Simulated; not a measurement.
# 1T-CaCl2 bilayer (AB) in a perpendicular field, part 2 of 3

What dipole does a perpendicular field induce in the 1T-CaCl2 bilayer (AB), and does the gap follow? A positive field points along +c.

Plane-wave DFT, r2SCAN-D4, built-in PAW.

So far. Step 2 (Relaxation): The lattice constant a goes from 3.762 to 4.094 Å.

### Step 3. Atoms held, field 0

A sawtooth potential applies the field, turning back in the middle of the vacuum. With the dipole correction the typed value is the field outside the slab. The induced dipole is small, so the SCF threshold is tight.

The cell differs from the one that the last finished run ended in (c 50.195 → 26.518 Å).

Input file input.yaml:

```yaml
crystal:
  lattice:
    - [4.0941929073, 0.0, 0.0]
    - [-2.0470964537, 3.5456750657, 0.0]
    - [0.0, 0.0, 26.5178114095]
  atoms:
    - { symbol: Cl, position: [0.6666666667, 0.3333333333, 0.3393945247] }
    - { symbol: Ca, position: [0.0, 0.0, 0.3921650052] }
    - { symbol: Cl, position: [0.3333333333, 0.6666666667, 0.4445886764] }
    - { symbol: Cl, position: [0.0, 0.0, 0.5554113236] }
    - { symbol: Ca, position: [0.3333333333, 0.6666666667, 0.6078349948] }
    - { symbol: Cl, position: [0.6666666667, 0.3333333333, 0.6606054753] }
kpoints:
  mp_grid: { grid: [12, 12, 1] }
  band_path:
    path: [[0, 0, 0], [0.5, 0, 0], [0.33333333, 0.33333333, 0], [0, 0, 0]]
    npoints: 16
hamiltonian:
  xc: r2scan
  dispersion: d4
scf:
  occupations: { method: fermi_dirac, width: 0.02585 }
  convergence: { dr2_threshold: 1.0e-10 }
efield:
  axis: 3
  dipole_correction: true
  ramp_position: 0.97
  ramp_width: 0.06
  amplitude: 0
output:
  dos: { projected: true, e_range: [-6, 5] }
  bader: true
  write_potential: true
  write_density: true
  volumetric_format: npy
  elf: true
```

Launch:

```sh
> dft run input.yaml --threads 4 --pin off --max-ram 6144MiB --backend cpu --events-out ev --progress --plain --runs-dir out
```

Numbers of over 12 decimals in the logs are rounded to 6 here.

Output:

```text
[...]
Crystal: 6 atoms, lattice volume = 384.951 Å³
Basis set: ecut = 500 eV, 9799 PW (Γ), exchange–correlation on 120×120×800 points (64 copies of the dense FFT grid, shifted against one another)
Bands: 30, of which v1, the nominal top of the filled ones, is band 24 counted from 1 (23 counted from 0)
Symmetry: 6 space group operations
k-points: 19 of 144 (time reversal used)
[...]
SCF iter   1: F=—  HF=-7993.970633 eV  |F-HF|=—  |Δ(HF+E_count)|=         —  Δρ=3.13e-3  dr2=3.40e-2  dr2_τ=1.94e-2  ethr=1.77e-3  p=0.000 e·Å  D=2.47e-14 V/Å  ΔV_dip=-0.00 eV  dr2_dipole=1.59e-8  V_vac-E_F(+/−)=5.22/5.22 eV  ⟨swp⟩=16.5  Hψ=4703  notcnv=0
efield: sawtooth ramp at fractional position 0.9700 (set: `efield.ramp_position`, or a place that a band, a saddle search or an elastic batch's reference lends), width 0.0600; the density the first Hamiltonian is built on has a dipole p = 0.000 e·Å; the dipole correction subtracts the counter field D = 2.47e-14 V/Å, which shifts the + side's vacuum level by -0.00 eV against the − side's; the planar-averaged density in the ramp window peaks in size at 1.7e-6 e/Å³
[...]
SCF iter   2: F=—  HF=-7994.062839 eV  |F-HF|=—  |Δ(HF+E_count)|=   9.22e-2  Δρ=1.52e-3  dr2=5.22e-3  dr2_τ=3.17e-4  ethr=7.08e-5  p=-0.000 e·Å  D=-3.53e-5 V/Å  ΔV_dip=0.00 eV  dr2_dipole=1.20e-8  V_vac-E_F(+/−)=5.31/5.31 eV  ⟨swp⟩=3.4  Hψ=1343  notcnv=0  defer=34
[...]
SCF iter   9: F=-7994.062537 eV  HF=-7994.062537 eV  |F-HF|=4.00e-11  |Δ(HF+E_count)|=  7.82e-10  Δρ=9.19e-8  dr2=3.09e-11  dr2_τ=4.95e-12  ethr=1.00e-12  p=0.000 e·Å  D=2.57e-8 V/Å  ΔV_dip=-0.00 eV  dr2_dipole=1.03e-14  V_vac-E_F(+/−)=5.32/5.32 eV  ⟨swp⟩=11.3  Hψ=2071  notcnv=0
SCF 1 converged in 9 iterations: F = -7994.062537 eV  dr2 = 3.09e-11
[...]
NSCF: frozen V_eff on 49 k-points
efield: sawtooth ramp at fractional position 0.9700 (kept from the solve that this one continues, or follows in the run), width 0.0600; the density the first Hamiltonian is built on has a dipole p = 0.000 e·Å; the dipole correction subtracts the counter field D = 2.57e-8 V/Å, which shifts the + side's vacuum level by -0.00 eV against the − side's; the planar-averaged density in the ramp window peaks in size at 6.9e-7 e/Å³
[...]
SCF converged after 9 iterations
Free energy (F): -7994.062537 eV
[...]
Internal energy: -7994.062537 eV  (E = F + TS)
E sigma→0 (E₀):  -7994.062537 eV
Fermi energy:    -1.126870 eV
Dipole field:    D = -0.000000 V/Å  (p = -0.000000 e·Å, saw-weighted, corrected)
Work function:   Φ+ = 5.3173 eV   Φ− = 5.3173 eV
Levels:          The Fermi level and band energies are counted from a zero that moves with the ramp; work functions are not
[...]
--- Band table (eV; the first three rows and the last of 19) ---
  k-point 0: bands = [... 20 lower, -4.5608, -4.4909, -4.4909, -4.2273, 2.4631, 2.7085, 2.7085, 2.7324, ... 2 higher]
  k-point 1: bands = [... 20 lower, -4.5949, -4.5590, -4.5192, -4.2091, 2.5874, 2.6554, 2.6933, 2.7853, ... 2 higher]
  k-point 2: bands = [... 20 lower, -4.6851, -4.5972, -4.4819, -4.2198, 2.4587, 2.4937, 2.9969, 3.0388, ... 2 higher]
  k-point 18: bands = [... 20 lower, -4.8659, -4.7952, -4.7224, -4.7224, 2.9400, 2.9400, 3.1812, 3.2216, ... 2 higher]
--- Bader charges: 6 sites ---
  site symbol  charge [e]  shift [e]
     0     Cl     -0.8010     0.0000
     1     Ca      1.6024     0.0000
     2     Cl     -0.8014     0.0000
     3     Cl     -0.8014     0.0000
     4     Ca      1.6024     0.0000
     5     Cl     -0.8010     0.0000
  estimated error of the sums over rays = 3.2e-4 e
```

The job ended after 22 s (4 threads of Intel Xeon Platinum 8488C (Sapphire Rapids), shared host; peak memory 1.4 GiB; 86 s of CPU time).

Reading the cycles: dr2 is the Hartree energy of the density residual (eV), the measure of convergence; HF is the Harris–Foulkes estimate of the energy, which meets the free energy F at convergence.

This step gave:

```
dipole along the normal            : -1.55e-7 e·Å
gap along the path                 : 6.123 eV
smallest direct gap along the path : 6.495 eV
ionisation energy, upper face      : 8.396 eV
electron affinity, upper face      : 2.273 eV
gap, the smaller of path and mesh  : 6.123 eV
```

Running mean over a fixed 2.5 Å (it still follows the layers) of the planar mean; the ramp of the sawtooth is left out. The electron's electrostatic potential energy less the Fermi level by z:

z (Å), electron's electrostatic potential energy less the Fermi level (eV) and a bar from the least value:
```
      3.5       5.32 ##############################
      4.0       5.32 ##############################
      4.5       5.32 ##############################
      5.0       5.32 ##############################
      5.5       5.32 ##############################
      6.0       5.31 ##############################
      6.5       5.26 ##############################
      7.0       5.00 #############################
      7.5       3.85 ##########################
      8.0       1.93 ####################
      8.5       0.08 ###############
      9.0      -2.05 #########
      9.5      -4.28 ###
     10.0      -5.11 
     10.5      -5.17 
     11.0      -4.99 #
     11.5      -3.49 #####
     12.0      -1.14 ############
     12.5       0.68 #################
     13.0       1.99 ####################
     13.5       2.01 #####################
     14.0       0.74 #################
     14.5      -1.06 ############
     15.0      -3.41 #####
     15.5      -4.96 #
     16.0      -5.17 
     16.5      -5.12 
     17.0      -4.34 ##
     17.5      -2.14 #########
     18.0       0.01 ###############
     18.5       1.86 ####################
     19.0       3.79 ##########################
     19.5       4.98 #############################
     20.0       5.26 ##############################
     20.5       5.31 ##############################
     21.0       5.32 ##############################
     21.5       5.32 ##############################
     22.0       5.32 ##############################
     22.5       5.32 ##############################
     23.0       5.32 ##############################
```

The density of states has structure finer than the step of the table below, so its rows give means over 0.25 eV, whole bins alone (the curve runs from -6 to 3.57 eV). Peaks (eV: height): -4.760: 29.1, -4.570: 17.4, -4.150: 29.7, -4.040: 28.3, -3.820: 24.4, -3.710: 22.8, -3.570: 23.3.

Density of states against energy, zero at the Fermi level of the run, which the smearing sets inside the gap; means over each step:

energy (eV), density of states (states/eV a cell) and a bar:
```
    -5.50        0.0 
    -5.25        1.6 ###
    -5.00        8.5 ################
    -4.75       12.4 #######################
    -4.50        9.4 ##################
    -4.25       13.2 #########################
    -4.00       14.4 ###########################
    -3.75       16.0 ##############################
    -3.50       12.4 #######################
    -3.25        6.0 ###########
    -3.00        1.5 ###
    -2.75        0.0 
    -2.50        0.0 
    -2.25        0.0 
    -2.00        0.0 
    -1.75        0.0 
    -1.50        0.0 
    -1.25        0.0 
    -1.00        0.0 
    -0.75        0.0 
    -0.50        0.0 
    -0.25        0.0 
     0.00        0.0 
     0.25        0.0 
     0.50        0.0 
     0.75        0.0 
     1.00        0.0 
     1.25        0.0 
     1.50        0.0 
     1.75        0.0 
     2.00        0.0 
     2.25        0.0 
     2.50        0.0 
     2.75        0.0 
     3.00        0.4 #
     3.25        3.1 ######
```

Projected DOS per atom over height of the atomic layer and energy from the Fermi level. Layers: Cl Ca Cl Cl Ca Cl from below.

Ten even steps from '0' (0.00 states/eV) to '9' (4.10 states/eV), each cell a mean:
```
000000
000000
000000
000000
000000
000000
000000
000000
000000
000000
000000
000000
000000
000000
000000
203302
808808
907709
505505
407704
000000
000000
```
Columns: height of the atomic layer (Å) from 9 to 17.5 (not evenly spaced); rows upwards: energy from the Fermi level (eV) from -5.96 to 3.49.

Electronic bands along the path, in eV, zero at the Fermi level of the run, which the smearing sets inside the gap:

| point | band 21 | band 22 | band 23 | band 24 | band 25 | band 26 | band 27 | band 28 |
| --- | --- | --- | --- | --- | --- | --- | --- | --- |
| Γ | -3.43 | -3.36 | -3.36 | -3.10 | 3.59 | 3.84 | 3.84 | 3.86 |
| halfway | -3.68 | -3.58 | -3.31 | -3.18 | 3.39 | 3.49 | 4.39 | 4.42 |
| M | -3.86 | -3.77 | -3.55 | -3.52 | 3.04 | 3.26 | 4.68 | 4.73 |
| halfway | -3.79 | -3.70 | -3.56 | -3.53 | 3.41 | 3.62 | 4.51 | 4.53 |
| K | -3.74 | -3.67 | -3.60 | -3.60 | 4.07 | 4.07 | 4.31 | 4.35 |
| halfway | -3.76 | -3.69 | -3.29 | -3.23 | 3.67 | 3.72 | 3.90 | 4.08 |
| Γ | -3.43 | -3.36 | -3.36 | -3.10 | 3.59 | 3.84 | 3.84 | 3.86 |

ELF in the ca plane at fractional y = 0.000, with atoms of Ca and Cl within 0.2 Å of it. It is the smooth field of the valence electrons, not physical close to the nuclei.

Ten even steps from '0' (0.00) to '9' (0.88), each cell a mean:
```
00000000000000000000028999830000599868985100
00000000000000000000004898500000289999972000
00000000000000000123310232013310048999730013
00000000000000001356763000267641014664100036
00000000000000002467886201588762000110000037
00000000000000002468886202688863000000000038
00000000000000001467874101478751001332000037
00000000000000000245541010135520026887410025
00000000000000000012102576201100169999851001
00000000000000000000017999710000489989984000
00000000000000000000029989930000599736985100
```
Columns run along c (16.0 Å, from fractional 0.06 to 0.67 of the cell), rows up along a (4.1 Å). Atoms in or near the plane, at fractional coordinates: Ca at (0.39, 0.00), Cl at (0.56, 0.00).

Valence density in the ca plane at fractional y = 0.000, with atoms of Ca and Cl within 0.2 Å of it. It is the smooth field of the valence electrons, not physical close to the nuclei.

Ten steps, logarithmic in the rise over the least value, from '0' (0.0 e/Å³) to '9' (6.4 e/Å³), each cell a mean:
```
00000000000000000000026899630000146667642100
00000000000000000000114676421000135666531100
00000000000000000001112343211100013444321111
00000000000000000012222111222210001222211122
00000000000000000012332111233211000011112233
00000000000000000112332111233221000001112233
00000000000000000012222111223210000111112223
00000000000000000011222222222110012333221112
00000000000000000001113565311100124565421111
00000000000000000000025888621000135677532100
00000000000000000000026999730000146636642100
```
Columns run along c (16.0 Å, from fractional 0.06 to 0.67 of the cell), rows up along a (4.1 Å). Atoms in or near the plane, at fractional coordinates: Ca at (0.39, 0.00), Cl at (0.56, 0.00).

Electrostatic potential energy in the ca plane at fractional y = 0.000, with atoms of Ca and Cl within 0.2 Å of it. With pseudopotentials it is smooth inside the atoms' cores, unlike the true potential.

Ten even steps from '0' (-43 eV) to '9' (4 eV), each cell a mean:
```
99999999999999999999873000378999994000489999
99999999999999999999986313689999997424799999
99999999999999999999988767889999999888899999
99999999999999999999999888899999999999888889
99999999999999999999999999999999999999888888
99999999999999999999999999999999999999888888
99999999999999999999999999999999999999888889
99999999999999999999998878899999999999888899
99999999999999999999987545789999998756899999
99999999999999999999875100478999996101689999
99999999999999999999873000278999983000389999
```
Columns run along c (16.0 Å, from fractional 0.06 to 0.67 of the cell; values clipped at the 3rd and 97th percentile), rows up along a (4.1 Å). Atoms in or near the plane, at fractional coordinates: Ca at (0.39, 0.00), Cl at (0.56, 0.00).

The gap is 6.12 eV, with the valence edge 8.40 eV and the conduction edge 2.27 eV under the upper vacuum level.

### Step 4. Atoms held, field 0.1 V/Å

input.yaml: that of step 3 with these lines changed.

```diff
@@ -28,6 +28,4 @@
   ramp_width: 0.06
-  amplitude: 0
+  amplitude: 0.1
 output:
-  dos: { projected: true, e_range: [-6, 5] }
-  bader: true
   write_potential: true
@@ -35,2 +33 @@
   volumetric_format: npy
-  elf: true
```

Output:

```text
[...]
Crystal: 6 atoms, lattice volume = 384.951 Å³
Basis set: ecut = 500 eV, 9799 PW (Γ), exchange–correlation on 120×120×800 points (64 copies of the dense FFT grid, shifted against one another)
Bands: 30, of which v1, the nominal top of the filled ones, is band 24 counted from 1 (23 counted from 0)
Symmetry: 6 space group operations
k-points: 19 of 144 (time reversal used)
[...]
k-point 0: bands = [... 20 lower, -4.6450, -4.4030, -4.4030, -4.2040, 2.4146, 2.6112, 2.6112, 2.7660, ... 2 higher]
  k-point 1: bands = [... 20 lower, -4.6767, -4.4951, -4.4332, -4.1832, 2.5072, 2.6145, 2.6890, 2.7518, ... 2 higher]
  k-point 2: bands = [... 20 lower, -4.7617, -4.5151, -4.5015, -4.1837, 2.3612, 2.5895, 2.9020, 2.9943, ... 2 higher]
  k-point 18: bands = [... 20 lower, -4.9759, -4.7325, -4.6826, -4.6782, 2.8462, 2.9841, 3.0884, 3.2102, ... 2 higher]
[key lines of the parts left out:]
SCF converged after 10 iterations
Free energy (F): -7994.065321 eV
Fermi energy:    -1.134786 eV
Dipole field:    D = 0.026178 V/Å  (p = 0.055691 e·Å, saw-weighted, corrected)
```

The job ended after 16 s (4 threads; peak memory 1.4 GiB; 63 s of CPU time).

The dipole is 0.0557 e·Å, and the gap 6.045 eV.

### Step 5. Atoms held, field -0.1 V/Å

input.yaml: that of step 4 with these lines changed.

```diff
@@ -28,3 +28,3 @@
   ramp_width: 0.06
-  amplitude: 0.1
+  amplitude: -0.1
 output:
```

Output:

```text
[...]
Crystal: 6 atoms, lattice volume = 384.951 Å³
Basis set: ecut = 500 eV, 9799 PW (Γ), exchange–correlation on 120×120×800 points (64 copies of the dense FFT grid, shifted against one another)
Bands: 30, of which v1, the nominal top of the filled ones, is band 24 counted from 1 (23 counted from 0)
Symmetry: 6 space group operations
k-points: 19 of 144 (time reversal used)
[...]
k-point 0: bands = [... 20 lower, -4.6450, -4.4030, -4.4030, -4.2040, 2.4146, 2.6112, 2.6112, 2.7660, ... 2 higher]
  k-point 1: bands = [... 20 lower, -4.6767, -4.4951, -4.4332, -4.1832, 2.5072, 2.6145, 2.6890, 2.7518, ... 2 higher]
  k-point 2: bands = [... 20 lower, -4.7617, -4.5151, -4.5015, -4.1837, 2.3612, 2.5895, 2.9020, 2.9943, ... 2 higher]
  k-point 18: bands = [... 20 lower, -4.9759, -4.7325, -4.6826, -4.6782, 2.8462, 2.9841, 3.0884, 3.2102, ... 2 higher]
[key lines of the parts left out:]
SCF converged after 10 iterations
Free energy (F): -7994.065321 eV
Fermi energy:    -1.134786 eV
Dipole field:    D = -0.026178 V/Å  (p = -0.055691 e·Å, saw-weighted, corrected)
```

Elapsed: 16 s, on 4 threads; peak memory 1.4 GiB.

The dipole is -0.0557 e·Å, and the gap 6.045 eV.

### Step 6. Atoms held, field 0.5 V/Å

input.yaml: that of step 5 with these lines changed.

```diff
@@ -28,3 +28,3 @@
   ramp_width: 0.06
-  amplitude: -0.1
+  amplitude: 0.5
 output:
```

Output:

```text
[...]
Crystal: 6 atoms, lattice volume = 384.951 Å³
Basis set: ecut = 500 eV, 9799 PW (Γ), exchange–correlation on 120×120×800 points (64 copies of the dense FFT grid, shifted against one another)
Bands: 30, of which v1, the nominal top of the filled ones, is band 24 counted from 1 (23 counted from 0)
Symmetry: 6 space group operations
k-points: 19 of 144 (time reversal used)
[...]
k-point 0: bands = [... 20 lower, -4.8190, -3.9061, -3.9061, -3.8491, 1.5915, 2.0310, 2.1518, 2.1518, ... 2 higher]
  k-point 1: bands = [... 20 lower, -4.8098, -4.0123, -3.9348, -3.8114, 1.6862, 2.0602, 2.1882, 2.2298, ... 2 higher]
  k-point 2: bands = [... 20 lower, -4.7975, -4.2296, -4.0113, -3.7746, 1.8700, 1.9862, 2.4433, 2.5196, ... 2 higher]
  k-point 18: bands = [... 20 lower, -5.0686, -4.3943, -4.3660, -4.0998, 2.3939, 2.6077, 2.6398, 3.5509, ... 2 higher]
[key lines of the parts left out:]
SCF converged after 10 iterations
Free energy (F): -7994.132177 eV
Fermi energy:    -1.144776 eV
Dipole field:    D = 0.130994 V/Å  (p = 0.278674 e·Å, saw-weighted, corrected)
```

Run time: 17 s. Hardware: 4 threads; peak memory 1.4 GiB.

The dipole is 0.279 e·Å, and the gap 5.208 eV.

### Step 7. Single point, field -0.3 V/Å

input.yaml: that of step 6 with these lines changed.

```diff
@@ -28,4 +28,6 @@
   ramp_width: 0.06
-  amplitude: 0.5
+  amplitude: -0.3
 output:
+  dos: { projected: true, e_range: [-6, 5] }
+  bader: true
   write_potential: true
@@ -33 +35,2 @@
   volumetric_format: npy
+  elf: true
```

Output:

```text
[...]
Crystal: 6 atoms, lattice volume = 384.951 Å³
Basis set: ecut = 500 eV, 9799 PW (Γ), exchange–correlation on 120×120×800 points (64 copies of the dense FFT grid, shifted against one another)
Bands: 30, of which v1, the nominal top of the filled ones, is band 24 counted from 1 (23 counted from 0)
Symmetry: 6 space group operations
k-points: 19 of 144 (time reversal used)
[...]
k-point 18: bands = [... 20 lower, -5.0962, -4.6146, -4.5396, -4.3937, 2.6265, 2.8325, 2.8656, 3.3490, ... 2 higher]
--- Bader charges: 6 sites ---
  site symbol  charge [e]  shift [e]
     0     Cl     -0.7938     0.0000
     1     Ca      1.6023     0.0000
     2     Cl     -0.8058     0.0000
     3     Cl     -0.7968     0.0000
     4     Ca      1.6024     0.0000
     5     Cl     -0.8083     0.0000
  estimated error of the sums over rays = 3.6e-4 e
[key lines of the parts left out:]
SCF converged after 11 iterations
Free energy (F): -7994.087601 eV
Fermi energy:    -1.145320 eV
Dipole field:    D = -0.078555 V/Å  (p = -0.167116 e·Å, saw-weighted, corrected)
```

Elapsed: 24 s, on 4 threads; peak memory 1.4 GiB.

The dipole is -0.167 e·Å, and the gap 5.663 eV.

(Continued in part 3 of 3.)

[Logs are printed without paths, hosts, clocks, repeated set-up lines and the standing remarks that a program may print on its own settings, such as how far it seeks lower states.]

[Hosts, paths, dates, database ids (printed as entryN), source tags and the programs' standing remarks are cut or masked in the printed files.]

[Maps of the electrostatic potential energy from the program leave out the sawtooth potential of an applied field or a dipole correction, so their vacuum need not be flat; planar profiles and work functions include it.]
